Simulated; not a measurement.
# Bands by layer and vacuum level of an H-terminated C(111) film of 4 planes, part 2 of 2

Wanted: the bands by layer, the work function or ionisation potential, and valence spectra of an H-terminated C(111) film of 4 planes.

DFT, PBEsol, plane-wave PAW, scalar-relativistic; PAW set soft_1.

So far, gap on the k-mesh (eV): step 2 (relaxing the atoms) 3.08.

## 3. Layer-resolved bands, DOS and potential (continued)

Peaks of A(k,E) at the labelled points: for each region the eleven nearest the zero at most, each over 6 % of that point's highest, and the highest may be left out; weight and spread sum the levels within three half widths or 0.3 eV, so near peaks share levels. Peaks of the spectral function:

```
point  weight on  E (eV)  A (1/eV)  weight near the peak  rms spread of levels (eV)
    K      total   -4.57      9.34                     3                      0.052
    K        top   -4.57      2.73                 0.825                      0.048
    K     middle   -4.57     3.882                  1.35                      0.055
    Γ      total   -1.91     4.214                     1                          0
    Γ      total   -1.45     8.054                     2                          0
    Γ      total    0.01     7.938                     2                          0
    Γ      total    3.09     4.074                     1                          0
    Γ      total    3.59     4.116                     1                          0
    Γ      total    4.65     4.085                     1                          0
    Γ      total    5.23      4.08                     1                          0
    Γ      total    6.93     3.953                     1                          0
    Γ        top   -1.91     1.184                 0.289                          0
    Γ        top   -1.45     1.139                 0.278                          0
    Γ        top    0.01     1.545                 0.389                          0
    Γ        top    3.09     1.782                 0.441                          0
    Γ        top    3.59     1.436                 0.348                          0
    Γ        top    4.65      0.57                 0.136                          0
    Γ        top    5.23     0.929                 0.229                          0
    Γ        top    6.93     1.096                 0.277                          0
    Γ     middle   -1.91     1.845                 0.421                          0
    Γ     middle   -1.45     5.779                 1.445                          0
    Γ     middle    0.01     4.852                 1.223                          0
    Γ     middle    6.93     0.426                 0.108                          0
    M      total   -5.77     4.082                     1                          0
    M      total   -4.83     4.034                     1                          0
    M      total   -3.01     7.932                     2                      0.006
    M      total    6.19      4.92                     2                      0.073
    M      total    6.33     4.913                     2                      0.073
    M        top   -5.77     1.466                 0.363                          0
    M        top   -4.83      0.59                 0.144                          0
    M        top   -3.01     1.767                 0.446                      0.006
    M        top    6.33     1.501                 0.497                      0.068
    M     middle   -5.77      1.15                 0.274                          0
    M     middle   -4.83     2.856                 0.712                          0
    M     middle   -3.01       4.4                  1.11                      0.006
    M     middle    6.19     3.035                 1.007                      0.068
```

The DOS has structure finer than the step of the table below, so its rows give means over 1 eV, whole bins alone (the curve runs from -21.5 to 7.37 eV). Peaks (eV: height): total -5.3: 3.19, -4.4: 3.12, -3.0: 2.98, 6.7: 3.27; C 2p -6.6: 2.09, -5.3: 2.56, -4.4: 2.73, -3.0: 2.54; C 2s -16.3: 0.646, -14.9: 0.696, -14.0: 0.936, -12.9: 0.865; H 1s -6.0: 0.452, -5.2: 0.554, -1.9: 0.547, 6.0: 0.434.

The DOS by E, zero at the valence-band maximum; means over each step; values in states/eV/cell:

```
E (eV)   total    C 2p     C 2s     H 1s
   -21       0       0        0        0
   -20  0.0867  0.0115   0.0689  0.00587
   -19   0.317  0.0797    0.220   0.0154
   -18   0.333   0.115    0.204   0.0114
   -17   0.425   0.140    0.261   0.0210
   -16   0.604   0.205    0.363   0.0323
   -15   0.737   0.278    0.422   0.0319
   -14   0.660   0.252    0.372   0.0324
   -13   0.642   0.263    0.332   0.0440
   -12   0.340   0.178    0.140   0.0208
   -11    1.02   0.628    0.303   0.0767
   -10    1.28   0.784    0.358    0.125
    -9   0.518   0.319    0.149   0.0471
    -8   0.621   0.511   0.0688   0.0376
    -7    1.65    1.35    0.158    0.139
    -6    1.54    1.12    0.153    0.254
    -5    1.98    1.61   0.0831    0.284
    -4    1.44    1.29   0.0534   0.0919
    -3    1.80    1.60   0.0334    0.164
    -2    1.55    1.26   0.0309    0.252
    -1   0.341   0.322  0.00797   0.0106
     0   0.111   0.110   4.6e-5   5.3e-6
     1       0       0        0        0
     2       0       0        0        0
     3   0.104  0.0104  0.00363   0.0335
     4   0.618  0.0755   0.0319    0.133
     5    1.11   0.150   0.0942    0.219
     6    1.49   0.276    0.194    0.228
```

This run's widths, added to any smearing of the DOS itself: Gaussian 0.35 eV, Lorentzian 0.2 eV plus 0.03 an eV of depth. Intensity against binding energy, zero at the valence-band maximum; values in % of the maximum within 13 eV:

```
binding energy (eV)  21.2 eV  60 eV  1486.7 eV  5950 eV  8047.8 eV
                 -1     1.44   1.55      0.837    0.742      0.735
                  0     7.93   8.07       1.78     1.21       1.16
                  1     22.3   22.5       5.50     3.93       3.80
                  2     71.5   66.8       15.5     10.9       10.5
                  3     89.8   87.3       18.9     12.8       12.3
                  4     59.7   61.0       21.9     17.9       17.5
                  5     82.9   81.7       31.1     25.7       25.3
                  6     71.8   75.2       54.3     50.2       49.9
                  7     68.6   73.9       50.0     45.9       45.5
                  8     33.5   37.7       30.2     28.2       28.0
                  9     23.3   31.3       47.6     46.6       46.5
                 10     40.2   55.1       88.5     86.9       86.7
                 11     26.8   50.1       86.4     85.1       85.0
                 12        -   26.4       57.6     57.3       57.3
                 13        -   38.5        100      100        100
                 14        -   39.8        111      111        111
                 15        -   40.0        114      114        114
                 16        -   32.7       96.1     96.4       96.5
                 17        -   25.4       76.1     76.5       76.5
                 18        -   18.1       54.6     54.8       54.8
                 19        -   15.7       51.1     51.5       51.5
                 20        -   6.71       22.6     22.7       22.7
                 21        -   2.00       6.04     6.06       6.07
```

Maxima picked by a test of local sharpness, so broad peaks and shoulders can be missing; peaks within 0.45 eV of a curve's cut are left out. Valence peaks, by row, the first 40 of 53 rows:

```
photon energy (eV)  binding energy (eV)  height (% of the maximum within 13 eV)  main shell  its share (%)
              21.2                9.803                                   40.91        C 2p          79.65
              21.2                6.703                                   73.89        C 2p          87.08
              21.2                5.303                                     100        C 2p          85.37
              21.2                4.453                                   88.81        C 2p           89.8
              21.2                2.953                                   90.32        C 2p          90.13
              21.2                1.953                                   71.98        C 2p          82.84
              21.2               0.9032                                   22.83        C 2p          95.76
                60                 16.4                                   34.27        C 2s          68.48
                60                15.05                                    40.3        C 2s          65.55
                60                13.95                                    40.1        C 2s          63.77
                60                   13                                   38.74        C 2s          60.28
                60                11.05                                   50.24        C 2p           57.7
                60                9.803                                   55.78        C 2p          59.93
                60                6.753                                   78.82        C 2p          82.37
                60                5.353                                     100        C 2p          85.87
                60                4.453                                   88.28        C 2p          90.78
                60                2.953                                   87.78        C 2p          92.83
                60                1.953                                   67.14        C 2p           88.7
                60               0.9032                                   23.18        C 2p          94.75
              1487                18.55                                   54.83        C 2s          99.13
              1487                 16.4                                   101.7        C 2s          98.95
              1487                15.05                                   114.7        C 2s          98.81
              1487                13.95                                     111        C 2s          98.71
              1487                   13                                   100.8        C 2s          98.48
              1487                 11.1                                   87.91        C 2s          96.62
              1487                9.803                                   90.21        C 2s           96.1
              1487                6.703                                   52.74        C 2s          87.32
              1487                6.103                                   55.19        C 2s          89.06
              1487                4.353                                   27.51        C 2s             71
              1487                1.903                                   15.83        C 2s          59.01
              1487               0.8532                                   5.737        C 2s          62.97
              5950                18.55                                   55.13        C 2s          99.78
              5950                 16.4                                   102.1        C 2s          99.74
              5950                15.05                                     115        C 2s          99.71
              5950                13.95                                   111.3        C 2s          99.68
              5950                   13                                   100.8        C 2s          99.61
              5950                 11.1                                   86.68        C 2s          99.15
              5950                9.803                                   88.61        C 2s             99
              5950                6.703                                   48.28        C 2s          96.56
              5950                6.103                                   51.35        C 2s           96.9
```

From the valence-band maximum. Table of planar mean, electrostatic potential by z:

z (Å), planar mean, electrostatic potential (eV) and a bar from the least value:
```
      0.0        4.1 ##############################
      0.5        4.1 ##############################
      1.0        4.1 ##############################
      1.5        4.1 ##############################
      2.0        4.1 ##############################
      2.5        4.1 ##############################
      3.0        4.1 ##############################
      3.5        4.1 ##############################
      4.0        4.1 ##############################
      4.5        4.1 ##############################
      5.0        4.1 ##############################
      5.5        4.0 ##############################
      6.0        3.8 ##############################
      6.5        2.9 ############################
      7.0       -0.4 ########################
      7.5       -0.7 ########################
      8.0      -13.1 #######
      8.5      -18.6 
      9.0       -7.3 ###############
      9.5       -1.4 #######################
     10.0      -12.6 ########
     10.5      -18.7 
     11.0       -7.6 ###############
     11.5        0.1 #########################
     12.0        0.9 ##########################
     12.5        3.5 #############################
     13.0        4.0 ##############################
     13.5        4.1 ##############################
     14.0        4.1 ##############################
     14.5        4.1 ##############################
     15.0        4.1 ##############################
     15.5        4.1 ##############################
     16.0        4.1 ##############################
     16.5        4.1 ##############################
     17.0        4.1 ##############################
     17.5        4.1 ##############################
     18.0        4.1 ##############################
     18.5        4.1 ##############################
```

The intensity has structure finer than the step of the table below, so its rows give means over 1 eV, whole bins alone (the curve runs from -21.5 to 1.47 eV). Peaks (eV: height): C K -10.0: 41.7, -5.3: 100.0, -2.9: 97.7; C K, E along x -6.8: 70.9, -4.4: 96.2; C K, E along y -6.8: 70.9, -4.4: 96.2; C K, E along z -9.9: 59.3, -5.4: 131, -2.8: 111.

Shapes are the site's partial DOS without matrix elements, which overweights lines from ligand s bands. Table of intensity by emission energy less the core level's binding energy, zero at the valence-band maximum; means over each step; values in % of the unpolarised maximum:

```
emission energy less the core level's binding energy (eV)    C K  C K, E along x  C K, E along y  C K, E along z
                                                      -21  0.633           0.653           0.653           0.591
                                                      -20   1.79            1.74            1.74            1.89
                                                      -19   4.44            4.87            4.87            3.57
                                                      -18   6.73            8.02            8.02            4.14
                                                      -17   9.81            10.9            10.9            7.56
                                                      -16   13.1            14.6            14.6            10.1
                                                      -15   15.5            18.3            18.3            9.79
                                                      -14   15.9            19.4            19.4            9.00
                                                      -13   16.0            20.2            20.2            7.73
                                                      -12   18.0            21.8            21.8            10.5
                                                      -11   35.0            33.8            33.8            37.3
                                                      -10   40.2            32.4            32.4            56.0
                                                       -9   28.0            26.7            26.7            30.5
                                                       -8   37.4            40.7            40.7            30.8
                                                       -7   69.7            65.7            65.7            77.6
                                                       -6   81.4            66.7            66.7             111
                                                       -5   95.6            86.6            86.6             113
                                                       -4   81.2            88.6            88.6            66.4
                                                       -3   92.9            88.6            88.6             101
                                                       -2   72.6            63.1            63.1            91.6
                                                       -1   28.6            34.0            34.0            17.7
                                                        0   9.28            12.9            12.9            2.03
```

Recipe: projected DOS times atomic cross section and asymmetry factor (linear light, 30° from the polarisation), occupied states only, Fermi edge at 300 K, a Lorentzian width of 0.2 eV growing by 0.03 eV per eV of binding energy, and a resolution of 0.35 eV. Each atom is damped by exp[−depth/(λ cos θ)], θ = 45° from the normal, λ from the universal curve. Curves are cut 10 eV under the photon energy, above any shell that the free atom's threshold puts out of reach, or at the lower edge of the window: 11.2 eV at 21.2 eV, 21.6 eV at 60 eV, 21.6 eV at 1486.7 eV, 21.6 eV at 5950 eV and 21.6 eV at 8047.8 eV. Matrix elements of the solid and inelastic losses aren't modelled, nor non-dipole terms, which matter above 3 keV.

Share of each shell in the spectrum's area (%), by photon energy:

```
shell  21.2 eV  60 eV  1486.7 eV  5950 eV  8047.8 eV
 H 1s     10.5    3.7        0.4      0.2        0.2
 C 2s      2.7   27.8       94.4     98.5       98.9
 C 2p     86.8   68.5        5.2      1.2        0.9
```

Regions along c: top from 10.6 to 15.8 Å, middle from 8.2 to 10.6 Å. The top region's edge passes close to a layer, so the weights are only a guide.

States with weight above 0.08 nearest the zero at K of the zone, within the window kept, -6.4 to 7.5 eV (levels that the program groups as degenerate share a row):

```
E (eV)  weight, total  weight, top  weight, middle
 -4.67           1.00         0.20            0.59
 -4.56           2.00         0.62            0.76
```

States with weight above 0.08 nearest the zero at Γ of the zone, within the window kept, -6.4 to 7.5 eV (levels that the program groups as degenerate share a row):

```
E (eV)  weight, total  weight, top  weight, middle
 -1.91           1.00         0.29            0.42
 -1.45           2.00         0.28            1.45
  0.00           2.00         0.39            1.22
  3.08           1.00         0.44            0.07
  3.59           1.00         0.35            0.06
  4.65           1.00         0.14            0.05
  5.23           1.00         0.23            0.06
  6.93           1.00         0.28            0.11
```

States with weight above 0.08 nearest the zero at M of the zone, within the window kept, -6.4 to 7.5 eV (levels that the program groups as degenerate share a row):

```
E (eV)  weight, total  weight, top  weight, middle
 -6.32           1.00         0.25            0.49
 -5.78           1.00         0.36            0.27
 -4.83           1.00         0.14            0.71
 -3.02           1.00         0.25            0.50
 -3.01           1.00         0.20            0.61
  6.18           1.00         0.16            0.69
  6.33           1.00         0.34            0.32
```

The largest force component on a free atom is 0.029 eV/Å, so the atoms are at rest for these settings too.

## 4. What came out

```
ionisation potential          : 4.09 eV
electron affinity (Kohn–Sham) : 1.01 eV
```

The valence top of an H-terminated C(111) film of 4 planes lies 4.09 eV below the vacuum and the lowest empty level 1.01 eV. The gap on the path is direct at Γ. These regions are too coarse for a count of the upper face's surface states. At 21.2 eV the valence spectrum has its highest listed peaks within 10.8 eV at 2.0 eV (C 2p), 3.0 eV (C 2p), 4.5 eV (C 2p), 5.3 eV (C 2p) and 6.7 eV (C 2p). At 1486.7 eV the valence spectrum has its highest listed peaks within 21.2 eV at 9.8 eV (C 2s), 13.0 eV (C 2s), 14.0 eV (C 2s), 15.1 eV (C 2s) and 16.4 eV (C 2s). The shell named is the one with most of the intensity, cross sections included, not always the one with most states there. The slab's own atoms span 2.5 Å, so bulk bands appear as a few quantum-well levels, and states of the two faces can mix. The affinity uses the Kohn–Sham gap, which is too small, so the true affinity is lower and the true ionisation potential usually higher.

What the underlying runs cost (PBEsol, HC2, 6 atoms, k-mesh 12×12×1, cutoff 420 eV), all on 4 threads of Intel Xeon at 2.50GHz (Skylake/Cascade Lake), shared host:

| run | wall time |
| --- | --- |
| relaxation of atoms | 4 s |
| SCF, states at listed k-points and DOS | 4 s |

[Logs are printed without paths, hosts, clocks, repeated set-up lines and the standing remarks that a program may print on its own settings, such as how far it seeks lower states.]

[Hosts, paths, dates, database ids (printed as entryN), source tags and the programs' standing remarks are cut or masked in the printed files.]

[Maps of the electrostatic potential energy from the program leave out the sawtooth potential of an applied field or a dipole correction, so their vacuum need not be flat; work functions include it.]
